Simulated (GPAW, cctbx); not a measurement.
# What do these deviations say about the bonding?

MgAu, Pm-3m (no. 221), a = 3.3098 Å, b = 3.3098 Å, c = 3.3098 Å, α = 90.00°, β = 90.00°, γ = 90.00°.

```
atom  mult.    x    y    z
 Au1      1  1/2  1/2  1/2
 Mg1      1    0    0    0
```

The structure was built from the caesium chloride structure type, with a starting volume within about 10 % of a database entry's, and then relaxed; it need not be the stable form.

Absolute values of the static structure factors of the conventional cell from DFT (PBE, GPAW) against free spherical atoms, in electrons:

```csv
hkl,d (Å),free atoms,crystal
010,3.310,61.74,61.69
011,2.340,74.64,74.39
111,1.911,54.36,54.21
020,1.655,66.58,66.52
021,1.480,49.70,49.67
121,1.351,61.01,61.06
022,1.170,56.76,56.82
122,1.103,43.89,43.92
030,1.103,43.89,43.93
031,1.047,53.35,53.39
```

**Question.** Which way does charge move, and which reflections show it best?

Project each element's phase sum on the total phase. At low angle |F| should rise if density moves to atoms that scatter in phase and fall if it moves to atoms that scatter against it.

| hkl | Au in phase | Mg in phase | change (e) | (%) |
| --- | --- | --- | --- | --- |
| 010 | +1.0 | -1.0 | -0.05 | -0.1 |
| 011 | +1.0 | +1.0 | -0.25 | -0.3 |
| 111 | +1.0 | -1.0 | -0.14 | -0.3 |
| 020 | +1.0 | +1.0 | -0.06 | -0.1 |
| 021 | +1.0 | -1.0 | -0.04 | -0.1 |
| 121 | +1.0 | +1.0 | +0.05 | +0.1 |
| 022 | +1.0 | +1.0 | +0.06 | +0.1 |
| 122 | +1.0 | -1.0 | +0.03 | +0.1 |

Low-angle reflections that set elements apart and change by more than 0.05 e: 111. The real-space density gives Voronoi charges Au -0.04, Mg +0.04 e. The rule read on the reflections points the other way from these charges in every case, so the two measures disagree on the direction. The reflections see the density near the nuclei and the atoms' change of size and shape; Voronoi cells count what crosses the midplanes.

Wall times of the underlying runs (MgAu), on shared hosts:

| program | run | level | atoms | k-mesh | cutoff | hardware | wall time |
| --- | --- | --- | --- | --- | --- | --- | --- |
| GPAW | relaxation | PBE | 2 | 6×6×6 | 570 eV | 4 MPI ranks of Arm Neoverse V1 | 9 s |
| GPAW | SCF and density | PBE | 2 | 7×7×7 | 450 eV | 4 MPI ranks of Arm Neoverse V1 | 5.7 s |
| cctbx | structure factors | – | – | – | – | 1 thread of Arm Neoverse V1 | 0.3 s |

Each time is that of one step. Some steps read the files of earlier runs, which need not all be listed here.

[Outputs are excerpts: Python notices, other lines and further rows are left out; steps that failed or that the build refused (PBEsol, TPSS) are not shown.]

[Logs are printed without paths, hosts, clocks, repeated set-up lines and the standing remarks that a program may print on its own settings, such as how far it seeks lower states.]
